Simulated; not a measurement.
# LaS (Fm-3m): electron–phonon coupling and resistivity

How good a conductor is LaS (Fm-3m) when only phonons scatter, and how much computing does the answer need?

Main program and level: unnamed code; DFT PBEsol, scalar-relativistic, plane waves, PAW.

Most raw output is cut from this account.

## (1) The starting structure

The structure is cubic, space group Fm-3m (No. 225). The conventional cell has a = 5.854 Å, b = 5.854 Å, c = 5.854 Å, α = 90.00°, β = 90.00°, γ = 90.00°. La has 6 S at 2.93 Å nearest. S has 6 La at 2.93 Å nearest. Farther neighbours and most contacts between anions are not listed.

## (2) Relaxing cell and atoms

Lattice constant and positions set the bands and the force constants, so the cell is relaxed first.

input.yaml

```yaml
crystal:
  lattice:
    - [0.0, 2.927, 2.927]
    - [2.927, 0.0, 2.927]
    - [2.927, 2.927, 0.0]
  atoms:
    - { symbol: La, position: [0.0, 0.0, 0.0] }
    - { symbol: S, position: [0.5, 0.5, 0.5] }
kpoints:
  mp_grid: { grid: [10, 10, 10] }
hamiltonian:
  xc: pbesol
scf:
  occupations: { method: gaussian, width: 0.1 }
output:
  forces: true
  stress: true
  eigenvalues: true
  write_density: true
  write_potential: true
  elf: true
  volumetric_format: npy
relax:
  adjacent_minimum: "off"
  f_tol: 0.005
  max_steps: 80
  cell: { stress_tol: 0.05 }
```

Started as:

```
dft run input.yaml --threads 4 --pin off --max-ram 10240MiB --backend cpu --events-out ev --progress --plain --runs-dir out
```

Elapsed: 3.2 s, on 4 threads of Arm Neoverse V2, shared host; peak memory 0.29 GiB.

This run has no spin polarisation although its electron count is odd.

The steps of the relaxation:

```csv
step,energy less that of the first step (eV),largest force component (eV/Å),pressure (GPa),volume (Å³)
1,0.0000,0.0000,-2.11,50.15
2,0.0067,0.0000,3.16,47.34
3,-0.0083,0.0000,-0.13,48.99
4,-0.0083,0.0000,0.00,48.92
5*,-0.0083,0.0000,0.00,48.92
```

Relaxation steps marked * repeat the geometry before them on a plane-wave basis chosen anew for their cell, so energy and pressure can jump there. Relaxation step 2 was tried and not accepted.

Forces are held to the 48 operations that the run works with; a distortion that breaks them can't arise in this run.

```csv
"conventional cell, symmetrised",before,after,change
a (Å),5.854,5.806,-0.8 %
b (Å),5.854,5.806,-0.8 %
c (Å),5.854,5.806,-0.8 %
volume (Å³/atom),25.08,24.46,-2.5 %
```

Final coordinates:

```xyz
2
Lattice="0.0000 2.9028 2.9028 2.9028 0.0000 2.9028 2.9028 2.9028 0.0000" Properties=species:S:1:pos:R:3 pbc="T T T"
La    0.0000    0.0000    0.0000
S     2.9028    2.9028    2.9028
```

Numbers from this step:

* pressure: -0.003101 GPa
* volume per atom: 24.46 Å³
* metallic on mesh: yes
* gap on the k-mesh: 0 eV

ELF in the ac plane of the conventional cell at fractional y = 0.000, with atoms of La and S within 0.2 Å of it. It is the smooth field of the valence electrons, not physical close to the nuclei.

Ten even steps from '_' (0.09) to '@' (0.83), each cell a mean:
```
::##@@--::%%@@==::##@@++..##%%--
%%@@##::::##@@@@@@@@@@==..++@@%%
##**--__..++##%%%%%%**--__..++##
::..______..::::--::..______....
++++==..____::--==--..____--==++
@@@@%%==__--##@@@@%%++....**@@@@
**@@@@++..**@@##++%%%%--::%%@@##
__**@@++::##%%::__++@@==--%%@@::
::##@@++..##%%--::##@@--::%%@@==
@@@@@@==..++@@%%%%@@##::::##@@@@
%%%%**--__..++####**--__..++##%%
--::..______....::..______..::::
==--..____--==++++++==..____::--
@@%%++....**@@@@@@@@%%==__--##@@
++%%%%--::%%@@##**@@@@++..**@@##
__++@@==--%%@@::__**@@++::##%%::
```
Columns run along a (5.8 Å), rows up along c (5.8 Å), edges of the conventional cell, whose origin can differ from the input's. Atoms in or near the plane, at fractional coordinates: La at (0.00, 0.00), La at (0.50, 0.50), S at (0.50, 0.00), S at (0.00, 0.50).

Valence density in the ac plane of the conventional cell at fractional y = 0.000, with atoms of La and S within 0.2 Å of it. It is the smooth field of the valence electrons, not physical close to the nuclei.

Ten even steps from '_' (0.1 e/Å³) to '@' (1.6 e/Å³), each cell a mean:
```
@@@@**::..::**++--**==....==@@@@
@@%%==..__..==****++::..__::**@@
==--..______..::--::..______::==
..____________....____________..
....________..::::..________....
==--..____..==**##++::____..::==
****--..__--%%@@@@@@++..__::++**
..**==....==@@@@%%@@##::..--**--
--**==....==@@@@@@@@**::..::**++
**++::..__::**@@@@%%==..__..==**
--::..______::====--..______..::
..____________....____________..
::..________........________..::
##++::____..::====--..____..==**
@@@@++..__::++******--..__--%%@@
%%@@##::..--**--..**==....==@@@@
```
Columns run along a (5.8 Å), rows up along c (5.8 Å), edges of the conventional cell, whose origin can differ from the input's. Atoms in or near the plane, at fractional coordinates: La at (0.00, 0.00), La at (0.50, 0.50), S at (0.50, 0.00), S at (0.00, 0.50).

Electrostatic potential energy in the ac plane of the conventional cell at fractional y = 0.000, with atoms of La and S within 0.2 Å of it. With pseudopotentials it is smooth inside the atoms' cores, unlike the true potential.

Ten even steps from '0' (-33 eV) to '9' (13 eV), each cell a mean:
```
3027983121698501
0158996325899730
4689999888999875
8899999999999998
9999998778899999
5799985224789986
1379861000489851
3159840360279822
2169850130279831
2589973001589963
8899987546899998
9999999888999999
7889999999999987
2478998657999852
0048985113798610
6027982231598403
```
Columns run along a (5.8 Å; values clipped at the 3rd and 97th percentile), rows up along c (5.8 Å), edges of the conventional cell, whose origin can differ from the input's. Atoms in or near the plane, at fractional coordinates: La at (0.00, 0.00), La at (0.50, 0.50), S at (0.50, 0.00), S at (0.00, 0.50).

The largest force is now zero by symmetry and the largest stress component 0.0031 GPa, small enough for phonons.

## (3) Phonons: q 2×2×2, k 6×6×6

Couplings are defined for a stable lattice alone, so phonons come first.

input.yaml

```yaml
crystal:
  lattice:
    - [0.0, 2.9028275455, 2.9028275455]
    - [2.9028275455, 0.0, 2.9028275455]
    - [2.9028275455, 2.9028275455, 0.0]
  atoms:
    - { symbol: La, position: [0.0, 0.0, 0.0] }
    - { symbol: S, position: [0.5, 0.5, 0.5] }
kpoints:
  mp_grid: { grid: [6, 6, 6] }
hamiltonian:
  xc: pbesol
scf:
  occupations: { method: methfessel_paxton, width: 0.2 }
output:
  eigenvalues: true
phonons:
  method: dfpt
  qmesh: [2, 2, 2]
  temperatures: { t_max: 1000, t_step: 50 }
  qpath:
    path:
      - [[0.0, 0.0, 0.0], [0.5, 0.0, 0.5], [0.625, 0.25, 0.625]]
      - [[0.375, 0.375, 0.75], [0.0, 0.0, 0.0], [0.5, 0.5, 0.5], [0.5, 0.25, 0.75], [0.5, 0.0, 0.5]]
    npoints: 10
```

Elapsed: 8.4 s, on 4 threads; peak memory 0.34 GiB.

Numbers from this step:

* zero point energy: 0.06575 eV/cell
* share of imaginary modes in the plain interpolation between solved wavevectors: 0
* highest frequency, solved or plainly interpolated: 268.4 cm⁻¹
* Debye temperature (second moment): 361 K

Solved on the 2×2×2 mesh alone; all other wavevectors are interpolated. The phonon branches at the labelled points (cm⁻¹):

```csv
point,branch 1,branch 2,branch 3,branch 4,branch 5,branch 6
Γ,0,0,0,268,268,268
halfway,60,60,117,247,266,266
X,88,88,105,251,254,254
halfway,93,94,103,252,253,254
U,98,106,106,249,254,257
jump to K,98,106,106,249,254,257
halfway,62,102,102,252,260,268
Γ,0,0,0,268,268,268
halfway,79,79,81,260,260,267
L,112,113,113,252,252,266
halfway,104,105,117,248,254,261
W,94,94,122,244,257,257
halfway,89,102,105,250,254,256
X,88,88,105,251,254,254
```

Lowest modes at the softest wavevector of the mesh. Modes at q = (0.500, 0.500, 0.000), with each element's share of the kinetic energy:

```csv
mode,frequency (cm⁻¹),La %,S %
1,87.6,86,14
2,87.6,86,14
3,105.1,89,11
4,250.6,11,89
5,254.5,14,86
6,254.5,14,86
```

Displacements in mode 1 (87.6 cm⁻¹), the largest set to 1, in the home cell:
```
La1  0.00  1.00  0.00
S2   0.00 -0.84  0.00
```

Displacements in mode 3 (105.1 cm⁻¹), the largest set to 1, in the home cell:
```
La1 0.00 0.00 1.00
S2  0.00 0.00 0.75
```

Among the solved wavevectors the lowest mode, translations apart, is 87.6 cm⁻¹, so these are real on this k mesh.

## (4) Electron–phonon run: q 2×2×2, k 6×6×6, scattering 8×8×8

The cheapest meshes give a first estimate and the cost of a run.

Changes to input.yaml since step 3:

```diff
@@ -25 +25,6 @@
     npoints: 10
+  electrical_resistivity:
+    mesh: [8, 8, 8]
+    temperatures: [20.0, 50.0, 77.0, 100.0, 150.0, 200.0, 300.0, 400.0, 600.0, 800.0]
+  superconductivity: { mesh: [8, 8, 8], eliashberg_equations: false }
+  electron_occupations: "off"
```

Elapsed: 19 s, on 4 threads; peak memory 0.45 GiB.

This step gave:

```
resistivity at 300 K                 : 15.42 μΩ cm
coupling constant λ                  : 0.3984
density of states at the Fermi level : 0.661 states/eV a spin and cell
log mean phonon energy ħω_log        : 15.88 meV
transport coupling constant λ_tr     : 0.4543, 0.4543, 0.4543 (xx, yy, zz)
Drude plasma energy                  : 5.492, 5.492, 5.492 eV (xx, yy, zz)
resistivity times mean free path     : 12.83, 12.83, 12.83 × 10⁻¹⁶ Ω m² (xx, yy, zz)
second-moment phonon energy ħω₂      : 19.61 meV
coupling λ by branch                 : 0.0618, 0.0911, 0.142, 0.0319, 0.034, 0.0375 (branches by rank of frequency)
```

The Eliashberg function α²F has structure finer than the step of the table below, so its rows give means over 1 meV, whole bins alone (the curve runs from 0.13 to 33.2 meV). Peaks (meV: height): α²F 14.4: 0.850, 30.8: 0.721, 31.6: 1.19, 32.9: 0.705; α²F tr 14.4: 1.11, 30.8: 0.870, 31.6: 1.25.

Eliashberg function α²F against phonon energy; means over each step:

```csv
phonon energy (meV),α²F,α²F tr
2,4.4e-5,0
3,2.4e-4,6.4e-5
4,8.6e-4,2.1e-4
5,0.00318,0.00101
6,0.00619,0.00238
7,0.0130,0.00595
8,0.0235,0.0132
9,0.0390,0.0267
10,0.0690,0.0551
11,0.150,0.147
12,0.275,0.322
13,0.431,0.561
14,0.669,0.882
15,0.181,0.222
16,0,0
17,0,0
18,0,0
19,0,0
20,0,0
21,0,0
22,0,0
23,0,0
24,0,0
25,0,0
26,0,0
27,0,0
28,0,0
29,0,0
30,0.0591,0.0683
31,0.519,0.611
32,0.664,0.671
```

Resistivity, by row:

```csv
T (K),ρ_xx (μΩ cm),ρ_yy,ρ_zz,"ρ by Ziman's lowest order, mean","ρ by relaxation times, mean",within 2 % of the coarser mesh
20,0.01667,0.01667,0.01667,0.03527,0.01875,no
50,0.8962,0.8962,0.8962,1.137,0.8559,no
77,2.493,2.493,2.493,2.733,2.275,no
100,3.968,3.968,3.968,4.179,3.591,no
150,7.108,7.108,7.108,7.278,6.425,no
200,10.03,10.03,10.03,10.22,9.066,no
300,15.42,15.42,15.42,15.74,13.93,no
400,20.54,20.54,20.54,21.03,18.53,yes
600,30.46,30.46,30.46,31.28,27.44,no
800,40.16,40.16,40.16,41.31,36.15,no
```

By its own test the run is not converged in the mesh. λ = 0.398 and 15.4 μΩ cm at 300 K. By the run's own test λ moves by 17 % between its two finest scattering meshes.

## (5) Electron–phonon run: q 2×2×2, k 6×6×6, scattering 12×12×12

The next rung changes the scattering mesh, which samples the Fermi surface; the phonon self-energy between the q points, now taken in.

Changes to input.yaml since step 4:

```diff
@@ -26,5 +26,4 @@
   electrical_resistivity:
-    mesh: [8, 8, 8]
+    mesh: [12, 12, 12]
     temperatures: [20.0, 50.0, 77.0, 100.0, 150.0, 200.0, 300.0, 400.0, 600.0, 800.0]
-  superconductivity: { mesh: [8, 8, 8], eliashberg_equations: false }
-  electron_occupations: "off"
+  superconductivity: { mesh: [12, 12, 12] }
```

Wall time 54 s (4 threads); peak memory 1.4 GiB.

This step gave:

| Property | Result |
| --- | --- |
| resistivity at 300 K | 14.89 μΩ cm |
| coupling constant λ | 0.3554 |
| density of states at the Fermi level | 0.568 states/eV a spin and cell |
| log mean phonon energy ħω_log | 15.44 meV |
| transport coupling constant λ_tr | 0.4117, 0.4117, 0.4117 (xx, yy, zz) |
| Drude plasma energy | 5.658, 5.658, 5.658 eV (xx, yy, zz) |
| resistivity times mean free path | 12.14, 12.14, 12.14 × 10⁻¹⁶ Ω m² (xx, yy, zz) |
| second-moment phonon energy ħω₂ | 19.00 meV |
| coupling λ by branch | 0.0479, 0.0555, 0.168, 0.0234, 0.0236, 0.0374 (branches by rank of frequency) |

The Eliashberg function α²F has structure finer than the step of the table below, so its rows give means over 1 meV, whole bins alone (the curve runs from 0.13 to 33.1 meV). Peaks (meV: height): α²F 13.9: 0.955, 31.1: 0.599, 32.4: 1.17; α²F tr 13.9: 1.23, 31.1: 0.631, 32.4: 1.23.

Table of Eliashberg function α²F by phonon energy; means over each step:

```csv
phonon energy (meV),α²F,α²F tr
2,8.7e-5,1.5e-6
3,8.1e-4,1.4e-4
4,0.00189,4.5e-4
5,0.00431,0.00158
6,0.00695,0.00336
7,0.0104,0.00610
8,0.0150,0.0101
9,0.0233,0.0174
10,0.0366,0.0299
11,0.0749,0.0691
12,0.318,0.392
13,0.686,0.888
14,0.518,0.660
15,0,0
16,0,0
17,0,0
18,0,0
19,0,0
20,0,0
21,0,0
22,0,0
23,0,0
24,0,0
25,0,0
26,0,0
27,0,0
28,0,0
29,0,0
30,0.0569,0.0605
31,0.477,0.513
32,0.614,0.624
```

By its own test the run is not converged in the mesh. λ = 0.355 and 14.9 μΩ cm at 300 K, against 0.398 and 15.4 in the run with q 2×2×2, k 6×6×6, scattering 8×8×8 (-10.8 % and -3.4 %). The run's own test puts 30 % between its two finest meshes on the component of the resistivity at 300 K that moves most, more than that change. By the run's own test λ moves by 14 % between its two finest scattering meshes.

## (6) Resistivity: 0.1 electrons added a cell on a uniform background

Added charge moves the Fermi level through the bands.

Changes to input.yaml since step 5:

```diff
@@ -8,2 +8,3 @@
     - { symbol: S, position: [0.5, 0.5, 0.5] }
+total_charge: -0.1
 kpoints:
@@ -26,4 +27,4 @@
   electrical_resistivity:
-    mesh: [12, 12, 12]
+    mesh: [8, 8, 8]
     temperatures: [20.0, 50.0, 77.0, 100.0, 150.0, 200.0, 300.0, 400.0, 600.0, 800.0]
-  superconductivity: { mesh: [12, 12, 12] }
+  electron_occupations: "off"
```

Run time: 19 s. Hardware: 4 threads; peak memory 0.36 GiB; 65 s of CPU time.

This step gave:

| Property | Result |
| --- | --- |
| zero point energy | 0.06524 eV/cell |
| highest frequency, solved or plainly interpolated | 266.5 cm⁻¹ |
| Debye temperature (second moment) | 359 K |
| resistivity at 300 K | 16.84 μΩ cm |
| coupling constant λ | 0.336 |
| density of states at the Fermi level | 0.5479 states/eV a spin and cell |
| log mean phonon energy ħω_log | 15.2 meV |
| transport coupling constant λ_tr | 0.3895, 0.3895, 0.3895 (xx, yy, zz) |
| Drude plasma energy | 5.493, 5.493, 5.493 eV (xx, yy, zz) |
| resistivity times mean free path | 13, 13, 13 × 10⁻¹⁶ Ω m² (xx, yy, zz) |
| second-moment phonon energy ħω₂ | 18.87 meV, from the broadened α²F curve |
| coupling λ by branch | 0.0924, 0.0834, 0.0791, 0.0251, 0.0276, 0.0284 (branches by rank of frequency) |

The Eliashberg function α²F has structure finer than the step of the table below, so its rows give means over 1 meV, whole bins alone (the curve runs from 0.129 to 32.9 meV). Peaks (meV: height): α²F 13.3: 0.461, 14.3: 0.591, 30.8: 0.557, 31.6: 0.870; α²F tr 12.3: 0.490, 13.3: 0.586, 14.3: 0.746, 30.8: 0.644, 31.6: 0.921, 32.4: 0.624.

Eliashberg function α²F against phonon energy; means over each step:

```csv
phonon energy (meV),α²F,α²F tr
1,0,0
2,8.9e-5,0
3,4.3e-4,6.7e-5
4,0.00172,3.7e-4
5,0.00643,0.00174
6,0.00892,0.00361
7,0.0167,0.00892
8,0.0256,0.0179
9,0.0439,0.0373
10,0.0798,0.0800
11,0.186,0.218
12,0.330,0.444
13,0.349,0.442
14,0.408,0.528
15,0.0820,0.0973
16,0,0
17,0,0
18,0,0
19,0,0
20,0,0
21,0,0
22,0,0
23,0,0
24,0,0
25,0,0
26,0,0
27,0,0
28,0,0
29,0,0
30,0.0491,0.0531
31,0.457,0.519
32,0.592,0.603
```

Resistivity, by row:

```csv
T (K),ρ_xx (μΩ cm),ρ_yy,ρ_zz,"ρ by Ziman's lowest order, mean","ρ by relaxation times, mean",within 2 % of the coarser mesh
20,0.01815,0.01815,0.01815,0.0373,0.02084,yes
50,0.8689,0.8689,0.8689,1.087,0.8172,no
77,2.407,2.407,2.407,2.64,2.168,no
100,3.887,3.887,3.887,4.125,3.488,no
150,7.252,7.252,7.252,7.496,6.538,yes
200,10.58,10.58,10.58,10.83,9.576,yes
300,16.84,16.84,16.84,17.12,15.28,yes
400,22.6,22.6,22.6,22.98,20.49,no
600,33.17,33.17,33.16,33.87,29.99,no
800,43.09,43.09,43.09,44.17,38.88,no
```

By its own test the run is not converged in the mesh. λ = 0.336 and 16.8 μΩ cm at 300 K, against 0.398 and 15.4 in the run with q 2×2×2, k 6×6×6, scattering 8×8×8 (-15.7 % and +9.2 %).

## (7) Coupling and resistivity: q 3×3×3, k 9×9×9, scattering 12×12×12

The next rung changes the q mesh, which sets the reach of the force constants and couplings; the k mesh of the density and its response.

input.yaml, the sections that differ from step 6:

```yaml
kpoints:
  mp_grid: { grid: [9, 9, 9] }
phonons:
  method: dfpt
  qmesh: [3, 3, 3]
  temperatures: { t_max: 1000, t_step: 50 }
  qpath:
    path:
      - [[0.0, 0.0, 0.0], [0.5, 0.0, 0.5], [0.625, 0.25, 0.625]]
      - [[0.375, 0.375, 0.75], [0.0, 0.0, 0.0], [0.5, 0.5, 0.5], [0.5, 0.25, 0.75], [0.5, 0.0, 0.5]]
    npoints: 10
  electrical_resistivity:
    mesh: [12, 12, 12]
    temperatures: [20.0, 50.0, 77.0, 100.0, 150.0, 200.0, 300.0, 400.0, 600.0, 800.0]
  superconductivity: { mesh: [12, 12, 12] }
# crystal, hamiltonian, scf, output: as in step 6
# total_charge: removed
```

Elapsed: 3.1 min, on 4 threads; peak memory 3.7 GiB.

This step gave:

```
zero point energy                                 : 0.06593 eV/cell
highest frequency, solved or plainly interpolated : 267.6 cm⁻¹
Debye temperature (second moment)                 : 362 K
resistivity at 300 K                              : 14.98 μΩ cm
coupling constant λ                               : 0.345
density of states at the Fermi level              : 0.5675 states/eV a spin and cell
log mean phonon energy ħω_log                     : 15.36 meV
transport coupling constant λ_tr                  : 0.4151, 0.4151, 0.4151 (xx, yy, zz)
Drude plasma energy                               : 5.661, 5.661, 5.661 eV (xx, yy, zz)
resistivity times mean free path                  : 12.14, 12.14, 12.14 × 10⁻¹⁶ Ω m² (xx, yy, zz)
second-moment phonon energy ħω₂                   : 19.02 meV
coupling λ by branch                              : 0.0701, 0.0727, 0.12, 0.0235, 0.022, 0.0367 (branches by rank of frequency)
```

By its own test the run is not converged in the mesh. λ = 0.345 and 15.0 μΩ cm at 300 K, against 0.355 and 14.9 in the run with q 2×2×2, k 6×6×6, scattering 12×12×12 (-2.9 % and +0.6 %). By the run's own test λ moves by 14 % between its two finest scattering meshes.

(Part 1 of 2 ends here.)

[Logs are printed without paths, hosts, clocks, repeated set-up lines and the standing remarks that a program may print on its own settings, such as how far it seeks lower states.]

[Hosts, paths, dates, database ids (printed as entryN), source tags and the programs' standing remarks are cut or masked in the printed files.]
